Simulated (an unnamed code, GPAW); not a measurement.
# STM contrast on Ta2NS2 MXene under Zr2N(OH)2 MXene, AB

What would a tunnelling microscope show on Ta2NS2 MXene under Zr2N(OH)2 MXene, AB?

Method: unnamed-code plane waves; layer without images along its normal, relaxation of atoms and in-plane cell, with D3(BJ) dispersion; PAW set soft_1, in the first sound run; inputs show where later runs differ, in GPAW 26.7.0 and the unnamed code.

## (1) The structure

The cell holds 12 atoms: 2 S, 2 Ta, 2 N, 2 H, 2 O and 2 Zr. Its edges and angles: a = 3.186 Å, b = 3.186 Å, c = 33.779 Å, α = 90.0°, β = 90.0°, γ = 120.0°. Regions: layer 1: Ta2NS2 MXene, 5 atoms (2 S, 2 Ta and 1 N); layer 2: Zr2N(OH)2 MXene, 7 atoms (2 H, 2 O, 2 Zr and 1 N). Vacuum lies along c.

## (2) Relaxation

The atoms are relaxed first, since the surface dipole, and with it the work function, follows the positions of the outer layers.

File input.yaml:

```yaml
crystal:
  lattice:
    - [3.18604, 0.0, 0.0]
    - [-1.59302, 2.7591915775, 0.0]
    - [0.0, 0.0, 33.7787657463]
  atoms:
    - { symbol: S, position: [0.3333333333, 0.6666666667, 0.2664395753] }
    - { symbol: Ta, position: [0.6666666667, 0.3333333333, 0.3205377133] }
    - { symbol: "N", position: [0.0, 0.0, 0.357386698] }
    - { symbol: Ta, position: [0.3333333333, 0.6666666667, 0.3942356827] }
    - { symbol: S, position: [0.6666666667, 0.3333333333, 0.4483338207] }
    - { symbol: H, position: [0.6666666667, 0.3333333333, 0.5267854734] }
    - { symbol: O, position: [0.6666666667, 0.3333333333, 0.5557977827] }
    - { symbol: Zr, position: [0.0, 0.0, 0.5925889891] }
    - { symbol: "N", position: [0.3333333333, 0.6666666667, 0.630172949] }
    - { symbol: Zr, position: [0.6666666667, 0.3333333333, 0.667756909] }
    - { symbol: O, position: [0.0, 0.0, 0.7045481154] }
    - { symbol: H, position: [0.0, 0.0, 0.7335604247] }
  periodic: [true, true, false]
kpoints:
  mp_grid: { grid: [12, 12, 1] }
hamiltonian:
  xc: pbe
  dispersion: d3bj
  pseudopotentials: { kind: paw, paw: { folder: soft_1 } }
scf:
  occupations: { method: fermi_dirac, width: 0.05 }
relax:
  f_tol: 0.01
  max_steps: 90
  cell: {}
```

On the command line:

```console
$ dft run input.yaml --threads 4 --pin off --max-ram 8192MiB --backend cpu --events-out ev --progress --plain --runs-dir out
```

Numbers of over 12 decimals in the logs are rounded to 6 here.

Log:

```text
Warning: crystal.periodic: the lattice vector that does not repeat stood 0.000° off the slab's normal, 33.779 Å along it as the deck builds it. The run solves the slab on a vector along the normal, 55.358 Å long, with every atom where it was (on the deck's vector they left 18.00 Å outside them, and the widest stretch free of ions among them is 2.65 Å). A fractional position that the run reports is one of the run's ce [...]
crystal.periodic: the lattice vector that does not repeat stood 0.000° off the slab's normal, 33.779 Å along it as the deck builds it. The run solves the slab on a vector along the normal, 55.358 Å long, with every atom where it was (on the deck's vector they left 18.00 Å outside them, and the widest stretch free of ions among them is 2.65 Å). A fractional position that the run reports is one of the run's cell, which [...]
Engine: dft, aarch64-unknown-linux-gnu
Pseudopotentials: kind: paw
Pseudopotential: S, paw, valence charge 6, recommended cutoff 420 eV (normal), soft_1/S.paw
Pseudopotential: Ta, paw, valence charge 13, recommended cutoff 420 eV (normal), soft_1/Ta.paw
Pseudopotential: N, paw, valence charge 5, recommended cutoff 420 eV (normal), soft_1/N.paw
Pseudopotential: H, paw, valence charge 1, recommended cutoff 420 eV (normal), soft_1/H.paw
Pseudopotential: O, paw, valence charge 6, recommended cutoff 420 eV (normal), soft_1/O.paw
Pseudopotential: Zr, paw, valence charge 12, recommended cutoff 420 eV (normal), soft_1/Zr.paw
Functional definition: PBE
  parameter kappa = 0.804
  parameter beta = 0.066725
  exchange = pbe_x(kappa = kappa, mu = beta*pi^2/3)
  correlation = pbe_c(beta = beta)
Crystal: 12 atoms, lattice volume = 486.642 Å³
Basis set: ecut = 420 eV, 9617 PW (Γ), exchange–correlation on 48×48×750 points (8 copies of the dense FFT grid, shifted against one another)
Bands: 55, of which v1, the nominal top of the filled ones, is band 43 counted from 1 (42 counted from 0)
Symmetry: 6 space group operations
Space group: P3m1 (ITA 156), of the structure as read, at distance tolerance 7.9e-5 Å
k-points: 19 of 144 (time reversal used)
Non-local potential: S, projectors of the file, l = 0: 2, l = 1: 2, l = 2: 1
Non-local potential: Ta, projectors of the file, l = 0: 3, l = 1: 2, l = 2: 2, l = 3: 1
Non-local potential: N, projectors of the file, l = 0: 2, l = 1: 2, l = 2: 1
Non-local potential: H, projectors of the file, l = 0: 2, l = 1: 1
Non-local potential: O, projectors of the file, l = 0: 2, l = 1: 2, l = 2: 1
Non-local potential: Zr, projectors of the file, l = 0: 3, l = 1: 2, l = 2: 2, l = 3: 1
PAW form: soft (Blöchl's): semilocal exchange-correlation on the pseudo side does not see the compensation charge
PAW one-centre angular grid: S, 110 points (default); XC on 64 Gauss nodes
PAW one-centre angular grid: Ta, 590 points (default); XC on 64 Gauss nodes
PAW one-centre angular grid: N, 110 points (default); XC on 64 Gauss nodes
PAW one-centre angular grid: H, 110 points (default); XC on 64 Gauss nodes
PAW one-centre angular grid: O, 110 points (default); XC on 64 Gauss nodes
PAW one-centre angular grid: Zr, 590 points (default); XC on 64 Gauss nodes
Initial wavefunctions: pseudopotential atomic-orbital guess
Functional: x = pbe(κ = 0.804, μ = 0.219515), c = pbe(β = 0.066725)
SCF iter   1: F=—  HF=-31995.970325 eV  |F-HF|=—  |Δ(HF+E_count)|=         —  Δρ=6.91e-2  dr2=8.44e1  ethr=3.10e-3  ⟨swp⟩=12.1  Hψ=7321  notcnv=0  defer=14
preconditioner: auto → LDOS  [metal: Δε(μ)=0.033 eV  Ē_g=10.071 eV  σ=0.050 eV  W_gap=0.16  n_scr=36 (ndim 8)  ℏωp=11.9 eV  f_vac=0.661  D(μ)=3.86/eV (n_scr^D=20)  β→1.0]
SCF iter   2: F=—  HF=-32011.828125 eV  |F-HF|=—  |Δ(HF+E_count)|=    1.59e1  Δρ=8.63e-2  dr2=3.95e3  ethr=3.10e-3  ⟨swp⟩=25.9  Hψ=15235  notcnv=0  defer=88  recentre
SCF iter   3: F=—  HF=-31989.900472 eV  |F-HF|=—  |Δ(HF+E_count)|=    2.19e1  Δρ=3.65e-2  dr2=2.42e1  ethr=3.10e-3  ⟨swp⟩=14.5  Hψ=6844  notcnv=0  defer=125
SCF iter   4: F=—  HF=-31987.136595 eV  |F-HF|=—  |Δ(HF+E_count)|=    2.76e0  Δρ=8.50e-3  dr2=1.30e0  ethr=3.10e-3  ⟨swp⟩=10.3  Hψ=3790  notcnv=0  defer=98
SCF iter   5: F=—  HF=-31987.003392 eV  |F-HF|=—  |Δ(HF+E_count)|=   1.33e-1  Δρ=2.90e-3  dr2=4.84e-1  ethr=1.51e-3  ⟨swp⟩=7.5  Hψ=2392  notcnv=0  defer=88
SCF iter   6: F=—  HF=-31986.918803 eV  |F-HF|=—  |Δ(HF+E_count)|=   8.46e-2  Δρ=1.31e-3  dr2=1.58e-1  ethr=5.62e-4  ⟨swp⟩=6.3  Hψ=2060  notcnv=0  defer=79
SCF iter   7: F=—  HF=-31986.862206 eV  |F-HF|=—  |Δ(HF+E_count)|=   5.66e-2  Δρ=1.82e-3  dr2=7.29e-2  ethr=1.84e-4  ⟨swp⟩=5.5  Hψ=2275  notcnv=0  defer=71
SCF iter   8: F=—  HF=-31986.848746 eV  |F-HF|=—  |Δ(HF+E_count)|=   1.35e-2  Δρ=1.43e-3  dr2=3.85e-2  ethr=8.48e-5  ⟨swp⟩=5.3  Hψ=2290  notcnv=0  defer=65
SCF iter   9: F=—  HF=-31986.847721 eV  |F-HF|=—  |Δ(HF+E_count)|=   1.02e-3  Δρ=3.98e-4  dr2=1.20e-2  ethr=4.47e-5  ⟨swp⟩=3.5  Hψ=1882  notcnv=0  defer=59
SCF iter  10: F=—  HF=-31986.844237 eV  |F-HF|=—  |Δ(HF+E_count)|=   3.48e-3  Δρ=2.28e-4  dr2=1.58e-3  ethr=1.40e-5  ⟨swp⟩=5.3  Hψ=2050  notcnv=0  defer=57
SCF iter  11: F=—  HF=-31986.844268 eV  |F-HF|=—  |Δ(HF+E_count)|=   3.08e-5  Δρ=6.86e-5  dr2=4.30e-4  ethr=1.84e-6  ⟨swp⟩=3.5  Hψ=1669  notcnv=0  defer=55
SCF iter  12: F=—  HF=-31986.844330 eV  |F-HF|=—  |Δ(HF+E_count)|=   6.21e-5  Δρ=4.67e-5  dr2=5.45e-5  ethr=5.01e-7  ⟨swp⟩=3.3  Hψ=1562  notcnv=0  defer=55
SCF iter  13: F=—  HF=-31986.843965 eV  |F-HF|=—  |Δ(HF+E_count)|=   3.65e-4  Δρ=1.85e-5  dr2=1.15e-5  ethr=6.34e-8  ⟨swp⟩=3.6  Hψ=1850  notcnv=0  defer=55
SCF iter  14: F=—  HF=-31986.843966 eV  |F-HF|=—  |Δ(HF+E_count)|=   1.79e-6  Δρ=6.62e-6  dr2=5.64e-6  ethr=1.33e-8  ⟨swp⟩=3.5  Hψ=1780  notcnv=0  defer=54
SCF iter  15: F=—  HF=-31986.843967 eV  |F-HF|=—  |Δ(HF+E_count)|=   1.04e-6  Δρ=3.99e-6  dr2=6.81e-7  ethr=6.56e-9  ⟨swp⟩=3.1  Hψ=1435  notcnv=0  defer=51
SCF iter  16: F=—  HF=-31986.843968 eV  |F-HF|=—  |Δ(HF+E_count)|=   1.21e-7  Δρ=1.52e-6  dr2=1.39e-7  ethr=7.92e-10  ⟨swp⟩=3.7  Hψ=1948  notcnv=0  defer=51
SCF iter  17: F=-31986.843968 eV  HF=-31986.843968 eV  |F-HF|=1.71e-9  |Δ(HF+E_count)|=   2.41e-8  Δρ=1.39e-6  dr2=1.16e-8  ethr=1.16e-10  ⟨swp⟩=8.3  Hψ=4755  notcnv=0
SCF 1 converged in 17 iterations: F = -31986.843968 eV  dr2 = 1.16e-8
  greatest PAW one-centre occupation: 0.999 electrons in one spin orbital (limit 2), on the Ta atom at site 1 (counted from 0), in its partial waves of l = 0
[...]
relax step   8: F+E_penalty+E_count = -31988.04400572 eV  Δ(F+E_penalty+E_count) = -8.503e-3 eV  max|allowed force component| = 5.294e-2 eV/Å  Δτ_max = 0.0309 Å  P = -0.119 N/m  Ω = 515.948 Å³  energy of the carried Pulay correction = -1.219e-2 eV  fix = [c, alpha, beta]  reactions: c -0.000 N/m  (14 SCF iters, accepted)
relax step   9: F+E_penalty+E_count = -31988.04446039 eV  Δ(F+E_penalty+E_count) = -4.547e-4 eV  max|allowed force component| = 6.757e-2 eV/Å  Δτ_max = 0.0128 Å  P = +0.174 N/m  Ω = 515.506 Å³  energy of the carried Pulay correction = -1.201e-2 eV  fix = [c, alpha, beta]  reactions: c +0.000 N/m  (7 SCF iters, dr2 threshold 1.75e-7 eV, accepted)
relax step  10: F+E_penalty+E_count = -31988.04459001 eV  Δ(F+E_penalty+E_count) = -1.296e-4 eV  max|allowed force component| = 2.941e-3 eV/Å  Δτ_max = 0.0038 Å  P = -0.018 N/m  Ω = 515.668 Å³  energy of the carried Pulay correction = -1.208e-2 eV  fix = [c, alpha, beta]  reactions: c -0.000 N/m  (6 SCF iters, dr2 threshold 2.85e-7 eV, accepted)
relax step  11: F+E_penalty+E_count = -31988.06196842 eV  Δ(F+E_penalty+E_count) = -1.738e-2 eV  max|allowed force component| = 3.039e-3 eV/Å  Δτ_max = 0.0000 Å  P = +0.326 N/m  Ω = 515.668 Å³  fix = [c, alpha, beta]  reactions: c +0.000 N/m  stress off target by 3.26e-1 N/m on what of the cell is left free  SCF on the basis re-selected at this cell (its energy is not comparable with the rows above)  (14 SCF iters)
relax step  12: F+E_penalty+E_count = -31988.06183657 eV  Δ(F+E_penalty+E_count) = +1.319e-4 eV  max|allowed force component| = 9.348e-3 eV/Å  Δτ_max = 0.0029 Å  P = +0.027 N/m  Ω = 516.330 Å³  energy of the carried Pulay correction = -2.656e-4 eV  fix = [c, alpha, beta]  reactions: c +0.000 N/m  (7 SCF iters, dr2 threshold 3.99e-8 eV, accepted)
iter 1 solved again at ethr=3.68e-7 eV; its pass at ethr=3.10e-3 eV (dr2=3.17e-4 eV) is discarded
SCF iter   1: F=—  HF=-31988.062042 eV  |F-HF|=—  |Δ(HF+E_count)|=         —  Δρ=1.41e-5  dr2=1.45e-6  ethr=3.68e-7  ⟨swp⟩=6.8  Hψ=12849  notcnv=0
preconditioner: auto → LDOS  [metal: Δε(μ)=0.110 eV  Ē_g=8.992 eV  σ=0.050 eV  W_gap=0.50  n_scr=34 (ndim 8)  ℏωp=11.6 eV  f_vac=0.693  D(μ)=2.56/eV (n_scr^D=16)  β→1.0]
SCF iter   2: F=—  HF=-31988.062120 eV  |F-HF|=—  |Δ(HF+E_count)|=   7.81e-5  Δρ=3.83e-6  dr2=6.42e-7  ethr=1.68e-9  ⟨swp⟩=4.8  Hψ=3056  notcnv=0
SCF iter   3: F=—  HF=-31988.062111 eV  |F-HF|=—  |Δ(HF+E_count)|=   9.02e-6  Δρ=1.99e-6  dr2=1.88e-7  ethr=7.47e-10  ⟨swp⟩=2.4  Hψ=1412  notcnv=0
SCF iter   4: F=—  HF=-31988.062108 eV  |F-HF|=—  |Δ(HF+E_count)|=   3.08e-6  Δρ=1.60e-6  dr2=1.73e-7  ethr=2.18e-10  ⟨swp⟩=2.7  Hψ=1555  notcnv=0
SCF iter   5: F=—  HF=-31988.062116 eV  |F-HF|=—  |Δ(HF+E_count)|=   8.27e-6  Δρ=9.03e-7  dr2=1.21e-7  ethr=2.01e-10  ⟨swp⟩=1.8  Hψ=1130  notcnv=0
SCF iter   6: F=—  HF=-31988.062120 eV  |F-HF|=—  |Δ(HF+E_count)|=   3.75e-6  Δρ=4.83e-7  dr2=4.60e-8  ethr=1.41e-10  ⟨swp⟩=1.9  Hψ=1230  notcnv=0
SCF iter   7: F=—  HF=-31988.062121 eV  |F-HF|=—  |Δ(HF+E_count)|=   5.98e-7  Δρ=1.52e-7  dr2=4.60e-9  ethr=5.35e-11  ⟨swp⟩=2.1  Hψ=1217  notcnv=0
SCF iter   8: F=—  HF=-31988.062121 eV  |F-HF|=—  |Δ(HF+E_count)|=   1.32e-8  Δρ=8.16e-8  dr2=6.95e-10  ethr=5.35e-12  ⟨swp⟩=2.6  Hψ=1527  notcnv=0
SCF iter   9: F=—  HF=-31988.062121 eV  |F-HF|=—  |Δ(HF+E_count)|=   1.78e-8  Δρ=4.63e-8  dr2=1.17e-10  ethr=1.00e-12  ⟨swp⟩=2.7  Hψ=1547  notcnv=0
SCF iter  10: F=—  HF=-31988.062121 eV  |F-HF|=—  |Δ(HF+E_count)|=  6.69e-10  Δρ=1.34e-8  dr2=1.88e-11  ethr=1.00e-12  ⟨swp⟩=1.4  Hψ=1133  notcnv=0
SCF iter  11: F=-31988.062121 eV  HF=-31988.062121 eV  |F-HF|=3.09e-9  |Δ(HF+E_count)|=   3.26e-9  Δρ=7.83e-9  dr2=3.90e-13  ethr=1.00e-12  ⟨swp⟩=10.1  Hψ=6527  notcnv=0
SCF 13 converged in 11 iterations: F = -31988.062121 eV  dr2 = 3.90e-13
relax step  13: F+E_penalty+E_count = -31988.06212054 eV  Δ(F+E_penalty+E_count) = -2.840e-4 eV  max|allowed force component| = 9.342e-3 eV/Å  Δτ_max = 0.0000 Å  P = +0.029 N/m  Ω = 516.330 Å³  fix = [c, alpha, beta]  reactions: c +0.000 N/m  stress off target by 2.86e-2 N/m on what of the cell is left free  SCF on the basis re-selected at this cell (its energy is not comparable with the rows above)  (11 SCF iters)
basis re-selected at this cell: Δ(F+E_penalty+E_count) = -2.840e-4 eV, ΔP = +0.002 N/m vs the last step (what re-selecting the basis moved, of the pressure what is left beyond the Pulay correction that the steps carried, after the strain that the cell walked since its last selection, with what the two solves' SCF thresholds leave and, on support functions, any second-order correction that the steps lacked; it is no m [...]
SCF converged after 11 iterations
Free energy (F): -31988.062121 eV
Harris-Foulkes:  -31988.062121 eV  (|F-HF|=3.09e-9)
Internal energy: -31988.039246 eV  (E = F + TS)
E sigma→0 (E₀):  -31988.050683 eV
Entropy (-TS):   -0.022875 eV (-1.906 meV/atom)
Fermi energy:    -3.660592 eV
--- Per-component energies (eV) ---
  E_band       = -1981.286845
  E_kinetic    = 2264.383037
  E_local      = -627836.997906  (includes V_loc(G=0)·N_el)
  E_nonlocal   = 372.078494
  E_hartree    = 312562.530597
  E_xc         = -1415.083253
  E_vxc        = -1362.229798  (∫ρ·V_xc dr)
  E_paw        = -24337.616788  (= ΣΔE_a)
  E_vpaw       = -543.583482  (= ΣTr[D̂ρ^β])
  E_aug_tail   = 0.001468  (compensation charges beyond the density's cutoff)
  E_ewald      = 306405.939853
  E_disp       = -3.274747  (pairwise vdW)
  E_smearing   = -0.022875  (= −TS)
  E_closure    = -0.000000  (closes the sum)
  Σ components = -31988.062121   (vs F -31988.062121, Δ=0.00e0)
--- Forces (eV/Å), atoms counted from 1 ---
  atom   1  S     -0.00000000     0.00000000    -0.00055269
  atom   2  Ta     0.00000000     0.00000000     0.00418588
  atom   3  N      0.00000000     0.00000000     0.00291933
  atom   4  Ta     0.00000000     0.00000000    -0.00690302
  atom   5  S     -0.00000000     0.00000000     0.00063416
  atom   6  H      0.00000000     0.00000000    -0.00168093
  atom   7  O      0.00000000     0.00000000     0.00250974
  atom   8  Zr    -0.00000000     0.00000000     0.00297259
  atom   9  N      0.00000000     0.00000000     0.00218775
  atom  10  Zr     0.00000000     0.00000000    -0.00934201
  atom  11  O      0.00000000     0.00000000     0.00112305
  atom  12  H      0.00000000     0.00000000     0.00194627
  max |Σ_I F_I| component: 1.12e-7 eV/Å
--- 2D stress c σ (N/m, compression-positive) ---
        0.028561       0.000000      -0.000000
        0.000000       0.028561      -0.000000
       -0.000000      -0.000000       0.000000
  P = ½ c Tr σ = 0.0286 N/m
--- Relaxed structure (11 steps of the walk, 10 accepted, 2 SCFs on fresh bases) ---
  F+E_penalty+E_count = -31988.06212054 eV   max|allowed force component| = 9.342e-3 eV/Å   (the final SCF, on the basis selected at the relaxed cell)
  cell:  # Å, volume = 516.3303 Å³
    - [3.281785, 0, 0]
    - [-1.640892, 2.842109, 0]
    - [0, 0, 55.357531]
  atoms:
    - { symbol: S, position: [0.333333, 0.666667, 0.179332] }
    - { symbol: Ta, position: [0.666667, 0.333333, 0.208058] }
    - { symbol: N, position: [-1.4913127822844147e-17, -9.251858538004456e-18, 0.228455] }
    - { symbol: Ta, position: [0.333333, 0.666667, 0.248750] }
    - { symbol: S, position: [0.666667, 0.333333, 0.277691] }
    - { symbol: H, position: [0.666667, 0.333333, 0.314318] }
    - { symbol: O, position: [0.666667, 0.333333, 0.332433] }
    - { symbol: Zr, position: [-5.2253515693746165e-17, -9.251858538004635e-18, 0.355210] }
    - { symbol: N, position: [0.333333, 0.666667, 0.376737] }
    - { symbol: Zr, position: [0.666667, 0.333333, 0.398409] }
    - { symbol: O, position: [-5.4489849975100396e-17, -9.251858538004578e-18, 0.422523] }
    - { symbol: H, position: [-5.467005467797094e-17, -9.251858538004498e-18, 0.440145] }
```

It took 4.3 min on 4 threads of Arm Neoverse V1, shared host; peak memory 1.2 GiB.

The steps of the relaxation:

| step | energy less that of the first step (eV) | largest force component (eV/Å) | volume (Å³) |
| --- | --- | --- | --- |
| 1 | 0.0000 | 2.5939 | 486.64 |
| 2 | -0.6976 | 0.9945 | 491.67 |
| 3 | -0.9488 | 0.3287 | 504.60 |
| 4 | -1.0716 | 0.2716 | 509.32 |
| 5 | -1.1684 | 0.5999 | 511.46 |
| 6 | -1.1915 | 0.4544 | 516.98 |
| 7 | -1.1731 | 1.3288 | 515.82 |
| 8 | -1.2000 | 0.0529 | 515.95 |
| 9 | -1.2005 | 0.0676 | 515.51 |
| 10 | -1.2006 | 0.0029 | 515.67 |
| 11* | -1.2180 | 0.0030 | 515.67 |
| 12 | -1.2179 | 0.0093 | 516.33 |
| 13* | -1.2182 | 0.0093 | 516.33 |

Relaxation steps marked * repeat the geometry before them on a plane-wave basis chosen anew for their cell, so energy and pressure can jump there. Relaxation step 7 was tried and not accepted.

Forces are held to the 6 operations that the run works with; a distortion that breaks them can't arise in this run.

| cell as run | before | after | change |
| --- | --- | --- | --- |
| a (Å) | 3.186 | 3.282 | +3.0 % |
| b (Å) | 3.186 | 3.282 | +3.0 % |

The atoms that moved most (Å, along periodic axes as changes of fractional coordinates times the final cell, across vacuum about the mean position):

| atom | dx | dy | dz | length |
| --- | --- | --- | --- | --- |
| S1 | 0.000 | 0.000 | 0.927 | 0.927 |
| Ta2 | 0.000 | 0.000 | 0.690 | 0.690 |
| N3 | 0.000 | 0.000 | 0.575 | 0.575 |
| Zr10 | 0.000 | 0.000 | -0.501 | 0.501 |
| Ta4 | 0.000 | 0.000 | 0.453 | 0.453 |
| N9 | 0.000 | 0.000 | -0.431 | 0.431 |
| H12 | 0.000 | 0.000 | -0.413 | 0.413 |
| O11 | 0.000 | 0.000 | -0.409 | 0.409 |

This step gave:

| Quantity | Value |
| --- | --- |
| free energy | -31988.0621 eV |
| smearing term TS | 0.02287 eV |
| symmetry operations | 6 |

The relaxation lowered the energy of the cell by 1.22 eV.

[end of part 1 of 3]

[Logs are printed without paths, hosts, clocks, repeated set-up lines and the standing remarks that a program may print on its own settings, such as how far it seeks lower states.]

[Hosts, paths, dates, database ids (printed as entryN), source tags and the programs' standing remarks are cut or masked in the printed files.]
